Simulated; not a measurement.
# 2H-WSSe bilayer (2H stacking) in a perpendicular field

Wanted: the out-of-plane response of the 2H-WSSe bilayer (2H stacking). A positive field points along +c.

Program: an electronic-structure code. Level of theory: plane-wave DFT, PBE-D3(BJ), built-in PAW. Results are calculated unless marked as measured.

Report form: the programs' logs are mostly left out.

## (1) Set-up

The cell holds 6 atoms: 2 Se, 2 W and 2 S. Cell: a = 3.250 Å, b = 3.250 Å, c = 51.560 Å, α = 90.0°, β = 90.0°, γ = 120.0°. Regions: layer 1: 2H-WSSe, 3 atoms (1 Se, 1 W and 1 S); layer 2: 2H-WSSe, 3 atoms (1 Se, 1 W and 1 S). Vacuum lies along c.

## (2) Relaxation

The starting cell is a guess, so the in-plane lattice and the atoms are relaxed first, with the slab cut off from its images along the normal.

File input.yaml:

```yaml
crystal:
  lattice:
    - [3.25, 0.0, 0.0]
    - [-1.625, 2.8145825623, 0.0]
    - [0.0, 0.0, 51.5596256159]
  atoms:
    - { symbol: Se, position: [0.3333333333, 0.6666666667, 0.400507175] }
    - { symbol: W, position: [0.0, 0.0, 0.4375656275] }
    - { symbol: S, position: [0.3333333333, 0.6666666667, 0.4704225936] }
    - { symbol: Se, position: [0.0, 0.0, 0.5295774064] }
    - { symbol: W, position: [0.3333333333, 0.6666666667, 0.5666358588] }
    - { symbol: S, position: [0.0, 0.0, 0.599492825] }
  periodic: [true, true, false]
kpoints:
  mp_grid: { grid: [12, 12, 1] }
hamiltonian:
  xc: pbe
  dispersion: d3bj
scf:
  occupations: { method: fermi_dirac, width: 0.05 }
  convergence: { dr2_threshold: 1.0e-09 }
relax:
  f_tol: 0.004
  max_steps: 90
  cell: {}
output:
  write_potential: true
  write_density: true
  volumetric_format: npy
```

Started as:

```console
> dft run input.yaml --threads 2 --pin off --max-ram 3072MiB --backend cpu --events-out ev --progress --plain --runs-dir out
```

Run time: 5.6 min. Hardware: 2 threads of Arm Neoverse N1, shared host; peak memory 0.82 GiB; 11 min of CPU time.

Step by step:

| step | energy less that of the first step (eV) | largest force component (eV/Å) | volume (Å³) |
| --- | --- | --- | --- |
| 1 | 0.0000 | 2.7061 | 471.64 |
| 2 | -1.0139 | 0.9361 | 464.99 |
| 3 | -1.0722 | 0.0710 | 461.48 |
| 4 | -1.0718 | 0.0402 | 462.75 |
| 5 | -1.0737 | 0.0049 | 462.29 |
| 6 | -1.0737 | 0.0030 | 462.47 |
| 7* | -1.0733 | 0.0029 | 462.47 |

Relaxation steps marked * repeat the geometry before them on a plane-wave basis chosen anew for their cell, so energy and pressure can jump there. Relaxation step 4 was tried and not accepted.

The run keeps the 6 symmetry operations that it works with, so distortions that break them were not tested.

| cell as run | before | after | change |
| --- | --- | --- | --- |
| a (Å) | 3.250 | 3.218 | -1.0 % |
| b (Å) | 3.250 | 3.218 | -1.0 % |

The atoms that moved most (Å, along periodic axes as changes of fractional coordinates times the final cell, across vacuum about the mean position):

| atom | dx | dy | dz | length |
| --- | --- | --- | --- | --- |
| Se1 | 0.000 | 0.000 | 0.386 | 0.386 |
| S6 | 0.000 | 0.000 | -0.372 | 0.372 |
| W5 | 0.000 | 0.000 | -0.222 | 0.222 |
| W2 | 0.000 | 0.000 | 0.194 | 0.194 |
| S3 | 0.000 | 0.000 | 0.042 | 0.042 |
| Se4 | 0.000 | 0.000 | -0.029 | 0.029 |

Final coordinates:

```xyz
6
Lattice="3.2183 0.0000 0.0000 -1.6091 2.7871 0.0000 0.0000 0.0000 51.5596" Properties=species:S:1:pos:R:3
Se    0.0000    1.8581   21.0363
W     0.0000    0.0000   22.7550
S     0.0000    1.8581   24.2967
Se    0.0000    0.0000   27.2761
W     0.0000    1.8581   28.9940
S     0.0000    0.0000   30.5374
```

The lattice constant a goes from 3.250 to 3.218 Å.

## (3) Single point, field 0, start network

A sawtooth potential applies the field, turning back in the middle of the vacuum. With the dipole correction the typed value is the field outside the slab. The induced dipole is small, so the SCF threshold is tight.

The cell differs from the one that the last finished run ended in (c 51.560 → 27.501 Å).

File input.yaml:

```yaml
crystal:
  lattice:
    - [3.2182606863, 0.0, 0.0]
    - [-1.6091303431, 2.7870955103, 0.0]
    - [0.0, 0.0, 27.5011808588]
  atoms:
    - { symbol: Se, position: [0.3333333333, 0.6666666667, 0.3272586747] }
    - { symbol: W, position: [0.0, 0.0, 0.3897564216] }
    - { symbol: S, position: [0.3333333333, 0.6666666667, 0.445814528] }
    - { symbol: Se, position: [0.0, 0.0, 0.5541516262] }
    - { symbol: W, position: [0.3333333333, 0.6666666667, 0.6166192416] }
    - { symbol: S, position: [0.0, 0.0, 0.6727413253] }
kpoints:
  mp_grid: { grid: [18, 18, 1] }
  band_path:
    path: [[0, 0, 0], [0.5, 0, 0], [0.33333333, 0.33333333, 0], [0, 0, 0]]
    npoints: 16
hamiltonian:
  xc: pbe
  dispersion: d3bj
scf:
  occupations: { method: fermi_dirac, width: 0.02585 }
  convergence: { dr2_threshold: 1.0e-10 }
efield:
  axis: 3
  dipole_correction: true
  ramp_position: 0.97
  ramp_width: 0.06
  amplitude: 0
output:
  dos: { projected: true, e_range: [-6, 5] }
  write_potential: true
  write_density: true
  volumetric_format: npy
  elf: true
```

Wall time 79 s (2 threads); peak memory 0.73 GiB; 2.6 min of CPU time.

Numbers from this step:

| Quantity | Value |
| --- | --- |
| gap on the k-mesh | 1.009 eV |
| dipole along the normal | -0.06866 e·Å |
| gap along the path | 1.009 eV |
| smallest direct gap along the path | 1.188 eV |
| step between the vacuum levels | 1.385 eV |
| ionisation energy, upper face | 5.674 eV |
| electron affinity, upper face | 4.665 eV |
| ionisation energy, lower face | 4.289 eV |
| gap, the smaller of path and mesh | 1.009 eV |

Running mean over a fixed 2.7 Å (it still follows the layers) of the planar mean; the ramp of the sawtooth is left out. The electron's electrostatic potential energy less the Fermi level by z:

z (Å), electron's electrostatic potential energy less the Fermi level (eV) and a bar from the least value:
```
        4        3.8 ############################
        5        3.8 ############################
        6        3.8 ###########################
        7        2.8 ##########################
        8       -0.8 ###################
        9       -5.3 ###########
       10      -10.8 #
       11      -11.6 
       12       -8.4 ######
       13       -2.4 ################
       14       -0.9 ###################
       15       -3.4 ###############
       16       -9.5 ####
       17      -10.8 #
       18       -9.4 ####
       19       -2.4 #################
       20        2.5 #########################
       21        5.0 ##############################
       22        5.2 ##############################
       23        5.2 ##############################
       24        5.2 ##############################
```

The density of states has structure finer than the step of the table below, so its rows give means over 0.2 eV, whole bins alone (the curve runs from -6 to 2.3 eV). Peaks (eV: height): -5.45: 10.2, -4.81: 24.9, -4.54: 9.51, -2.80: 14.4, 1.94: 9.80, 2.11: 11.4, 2.24: 13.1.

The density of states by energy, zero at the Fermi level of the run, which the smearing sets inside the gap; means over each step:

energy (eV), density of states (states/eV a cell) and a bar:
```
     -5.8        5.1 ##################
     -5.6        2.4 #########
     -5.4        5.1 ##################
     -5.2        2.1 #######
     -5.0        5.0 ##################
     -4.8        7.7 ############################
     -4.6        5.4 ####################
     -4.4        4.2 ###############
     -4.2        3.2 ###########
     -4.0        5.5 ####################
     -3.8        5.6 ####################
     -3.6        3.2 ###########
     -3.4        5.6 ####################
     -3.2        5.1 ##################
     -3.0        4.8 #################
     -2.8        6.6 ########################
     -2.6        5.3 ###################
     -2.4        4.9 ##################
     -2.2        4.2 ###############
     -2.0        5.4 ###################
     -1.8        4.3 ###############
     -1.6        2.7 ##########
     -1.4        3.6 #############
     -1.2        3.8 ##############
     -1.0        1.8 #######
     -0.8        1.1 ####
     -0.6        0.6 ##
     -0.4        0.0 
     -0.2        0.0 
      0.0        0.0 
      0.2        0.0 
      0.4        0.0 
      0.6        1.3 #####
      0.8        2.8 ##########
      1.0        2.5 #########
      1.2        2.6 #########
      1.4        7.2 ##########################
      1.6        5.8 #####################
      1.8        6.0 #####################
      2.0        6.8 #########################
      2.2        8.4 ##############################
```

Projected DOS per atom over height of the atomic layer and energy from the Fermi level. Layers: Se W S Se W S from below.

Ten even steps from '0' (0.00 states/eV) to '9' (2.95 states/eV), each cell a mean:
```
151292
182140
281130
150000
020000
000000
000000
000000
000030
010152
041111
141422
221423
432323
423122
212122
222334
233111
223234
112222
233111
223223
```
Columns: height of the atomic layer (Å) from 9 to 18.5 (not evenly spaced); rows upwards: energy from the Fermi level (eV) from -5.96 to 2.23.

The electronic bands at the labelled points (eV, zero at the Fermi level of the run, which the smearing sets inside the gap):

| point | band 33 | band 34 | band 35 | band 36 | band 37 | band 38 | band 39 | band 40 |
| --- | --- | --- | --- | --- | --- | --- | --- | --- |
| Γ | -1.79 | -1.79 | -1.18 | -0.48 | 1.73 | 1.73 | 2.00 | 2.00 |
| halfway | -2.33 | -2.13 | -2.01 | -1.42 | 0.81 | 1.31 | 1.51 | 1.97 |
| M | -2.19 | -2.18 | -1.53 | -1.51 | 1.53 | 1.79 | 2.18 | 2.48 |
| halfway | -3.24 | -2.76 | -1.60 | -0.94 | 1.20 | 1.84 | 2.10 | 2.25 |
| K | -3.47 | -2.95 | -1.24 | -0.59 | 0.60 | 1.25 | 1.67 | 2.56 |
| halfway | -2.60 | -2.01 | -1.94 | -1.29 | 0.52 | 1.22 | 1.40 | 1.86 |
| Γ | -1.79 | -1.79 | -1.18 | -0.48 | 1.73 | 1.73 | 2.00 | 2.00 |

ELF in the ca plane at fractional y = 0.667, with atoms of Se and S and W within 0.2 Å of it. It is the smooth field of the valence electrons, not physical close to the nuclei.

Ten even steps from '0' (0.00) to '9' (0.93), each cell a mean:
```
00000000000000000123332233123321015777764334
00000000000000000112331233122210015777764334
00000000000000024567764222357764103566642222
00000000000001368887777422588898500234424664
00000000000002579985356423673389810012236547
00000000000002579984256423662289810012237437
00000000000001368987677422687799600134425665
00000000000000125777775322368876202566642332
```
Columns run along c (16.0 Å, from fractional 0.07 to 0.65 of the cell), rows up along a (3.2 Å). Atoms in or near the plane, at fractional coordinates: Se at (0.33, 0.33), S at (0.45, 0.33), W at (0.62, 0.33).

Valence density in the ca plane at fractional y = 0.667, with atoms of Se and S and W within 0.2 Å of it. It is the smooth field of the valence electrons, not physical close to the nuclei.

Values in e/Å³, 5 rows by 16 columns, each cell a mean:
```
 0  0  0  0  0  0  0  0  0  1  0  0  0  1  0  0
 0  0  0  0  0  0  0  0  0  0  0  0  0  0  0  1
 0  0  0  0  0  0  1  8  0  0  1  1  0  0  1  4
 0  0  0  0  0  0  2 15  1  1  1  1  0  0  2  4
 0  0  0  0  0  0  0  1  0  0  1  0  0  0  1  1
```
Columns run along c (16.0 Å, from fractional 0.07 to 0.65 of the cell), rows up along a (3.2 Å). Atoms in or near the plane, at fractional coordinates: Se at (0.33, 0.33), S at (0.45, 0.33), W at (0.62, 0.33).

Electrostatic potential energy in the ca plane at fractional y = 0.667, with atoms of Se and S and W within 0.2 Å of it. With pseudopotentials it is smooth inside the atoms' cores, unlike the true potential.

Ten even steps from '0' (-41 eV) to '9' (8 eV), each cell a mean:
```
99999999999999999999988655789999999876788888
99999999999999999999988655789999999876788888
99999999999999999987778777788889999988887667
99999999999999999855557888863358999999873102
99999999999999999756755888721216999999850000
99999999999999999657755888721216999999850000
99999999999999999855546888852247999999862001
99999999999999999986678777787789999988887556
```
Columns run along c (16.0 Å, from fractional 0.07 to 0.65 of the cell; values clipped at the 3rd and 97th percentile), rows up along a (3.2 Å). Atoms in or near the plane, at fractional coordinates: Se at (0.33, 0.33), S at (0.45, 0.33), W at (0.62, 0.33).

The gap is 1.01 eV, with the valence edge 5.67 eV and the conduction edge 4.66 eV under the upper vacuum level. Spin-orbit coupling, left out in this run, matters for the bands of elements this heavy.

## (4) Single point, field 0.1 V/Å

input.yaml, as its differences from that of step 3:

```diff
@@ -26,7 +26,6 @@
   dipole_correction: true
-  ramp_position: 0.97
-  ramp_width: 0.06
-  amplitude: 0
+  ramp_position: 0.9545
+  ramp_width: 0.0855
+  amplitude: 0.1
 output:
-  dos: { projected: true, e_range: [-6, 5] }
   write_potential: true
@@ -34,2 +33 @@
   volumetric_format: npy
-  elf: true
```

The job ended after 82 s (2 threads; peak memory 0.72 GiB).

The dipole is -0.0153 e·Å, 0.0534 e·Å from its value without field, and the gap 0.943 eV.

## (5) Single point, field -0.1 V/Å

input.yaml, as its differences from that of step 4:

```diff
@@ -28,3 +28,3 @@
   ramp_width: 0.0855
-  amplitude: 0.1
+  amplitude: -0.1
 output:
```

Wall time 80 s (2 threads); peak memory 0.72 GiB; 2.6 min of CPU time.

The dipole is -0.122 e·Å, -0.0533 e·Å from its value without field, and the gap 1.071 eV.

## (6) Single point, field 0.2 V/Å

input.yaml, as its differences from that of step 5:

```diff
@@ -28,3 +28,3 @@
   ramp_width: 0.0855
-  amplitude: -0.1
+  amplitude: 0.2
 output:
```

Elapsed: 82 s, on 2 threads; peak memory 0.72 GiB.

The dipole is 0.0381 e·Å, 0.107 e·Å from its value without field, and the gap 0.872 eV.

## (7) Single point, field 0.3 V/Å

input.yaml, as its differences from that of step 6:

```diff
@@ -26,5 +26,5 @@
   dipole_correction: true
-  ramp_position: 0.9545
-  ramp_width: 0.0855
-  amplitude: 0.2
+  ramp_position: 0.9519
+  ramp_width: 0.0907
+  amplitude: 0.3
 output:
```

It took 82 s on 2 threads; peak memory 0.72 GiB; 2.7 min of CPU time.

The dipole is 0.0916 e·Å, 0.160 e·Å from its value without field, and the gap 0.798 eV.

## (8) Response, atoms held

This step: plane-wave DFT, PBE-D3(BJ), built-in PAW; response to a field along the normal, atoms held.

The dipoles give the slope, and the difference of two potentials shows where the field is screened.

This step gave:

| Property | Result |
| --- | --- |
| equivalent conductor thickness p/(ε₀AE) | 10.76 Å |
| distance between the outer atoms | 9.501 Å |

Table of dipole of the cell by applied field:

| applied field (V/Å) | dipole of the cell (e·Å) |
| --- | --- |
| -0.100 | -0.122 |
| 0.000 | -0.0687 |
| 0.100 | -0.0153 |
| 0.200 | 0.0381 |
| 0.300 | 0.0916 |

Local field over the applied field, running mean. From the potentials at -0.1 and 0.1 V/Å; running mean over 2.8 Å. The local field over applied field by z:

z (Å), local field over applied field and a bar:
```
      4.5      0.998 ##############################
      5.0      0.994 ##############################
      5.5      0.982 #############################
      6.0      0.953 #############################
      6.5      0.884 ##########################
      7.0      0.764 #######################
      7.5      0.611 ##################
      8.0      0.448 #############
      8.5      0.287 ########
      9.0      0.159 ####
      9.5      0.081 #
     10.0      0.048 
     10.5      0.035 
     11.0      0.044 
     11.5      0.069 #
     12.0      0.113 ##
     12.5      0.176 ####
     13.0      0.229 ######
     13.5      0.252 #######
     14.0      0.247 #######
     14.5      0.213 ######
     15.0      0.151 ####
     15.5      0.091 ##
     16.0      0.055 #
     16.5      0.039 
     17.0      0.039 
     17.5      0.061 #
     18.0      0.106 ##
     18.5      0.198 #####
     19.0      0.336 #########
     19.5      0.497 ##############
     20.0      0.657 ###################
     20.5      0.803 ########################
     21.0      0.910 ###########################
     21.5      0.965 #############################
     22.0      0.987 ##############################
     22.5      0.996 ##############################
     23.0      0.999 ##############################
```

Electrons, planar mean, per unit field. Induced electron density against z:

| z (Å) | induced electron density (e/Å³ per V/Å) |
| --- | --- |
| 4.5 | 7.2e-6 |
| 5.0 | 2.2e-5 |
| 5.5 | 6.6e-5 |
| 6.0 | 1.9e-4 |
| 6.5 | 5.1e-4 |
| 7.0 | 0.00127 |
| 7.5 | 0.00269 |
| 8.0 | 0.00355 |
| 8.5 | 0.00154 |
| 9.0 | 8.4e-4 |
| 9.5 | 4.6e-4 |
| 10.0 | -7.9e-4 |
| 10.5 | -1.1e-5 |
| 11.0 | 3.2e-4 |
| 11.5 | 1.4e-4 |
| 12.0 | -7.1e-4 |
| 12.5 | -8.9e-4 |
| 13.0 | -0.00205 |
| 13.5 | -8.4e-4 |
| 14.0 | 0.00143 |
| 14.5 | 0.00183 |
| 15.0 | 8.7e-4 |
| 15.5 | 5.8e-4 |
| 16.0 | -2.9e-4 |
| 16.5 | -4.3e-4 |
| 17.0 | 1.2e-4 |
| 17.5 | 3.9e-4 |
| 18.0 | -3.8e-4 |
| 18.5 | -9.4e-4 |
| 19.0 | -0.00208 |
| 19.5 | -0.00360 |
| 20.0 | -0.00229 |
| 20.5 | -9.8e-4 |
| 21.0 | -3.7e-4 |
| 21.5 | -1.3e-4 |
| 22.0 | -4.5e-5 |
| 22.5 | -1.5e-5 |
| 23.0 | -4.7e-6 |

The smaller of the gaps on the path and on the k-mesh, counted as 0 under 0.03 eV. The gap by applied field:

| applied field (V/Å) | gap (eV) |
| --- | --- |
| -0.100 | 1.07 |
| 0.000 | 1.01 |
| 0.100 | 0.943 |
| 0.200 | 0.872 |
| 0.300 | 0.798 |

By hand: between -0.1 and 0.1 V/Å the dipole changes by 0.1067 e·Å, a slope of 0.5335 e·Å²/V. A perfect conductor of thickness t has p = ε₀AEt, so t = 180.95 × 0.5335 / 8.970 = 10.76 Å (e/ε₀ = 180.95 V·Å, A in Å²).

The induced dipole is that of a conductor 10.76 Å thick.

## (9) What came out

- gap without field: 1.01 eV
- ionisation energy, upper face: 5.67 eV
- electron affinity, upper face: 4.66 eV
- step between the vacuum levels: 1.39 eV
- equivalent conductor thickness, atoms held: 10.8 Å

What this shows: The induced dipole equals that of a perfect conductor 10.76 Å thick, while the outer atoms lie 9.50 Å apart; an out-of-plane ε follows only once a thickness t is chosen, by 1 − 1/ε = 10.76 Å / t. The two faces differ: the vacuum level above lies 1.39 eV higher than the one below. The gap goes from 1.01 eV to 0.80 eV at 0.3 V/Å. With the field reversed the gap is 1.07 eV at -0.1 V/Å. Semilocal functionals give gaps that are too small, and excitons are not included. Spin-orbit coupling is left out, which matters for the bands of elements this heavy.

[Logs are printed without paths, hosts, clocks, repeated set-up lines and the standing remarks that a program may print on its own settings, such as how far it seeks lower states.]

[Hosts, paths, dates, database ids (printed as entryN), source tags and the programs' standing remarks are cut or masked in the printed files.]

[Maps of the electrostatic potential energy from the program leave out the sawtooth potential of an applied field or a dipole correction, so their vacuum need not be flat; planar profiles and work functions include it.]

[The density of states shown here was stored with 400 of the rows of the run's finer table, so its peaks can read low, often by over a quarter, or be missed, and its means over a window can be off by a tenth or more.]
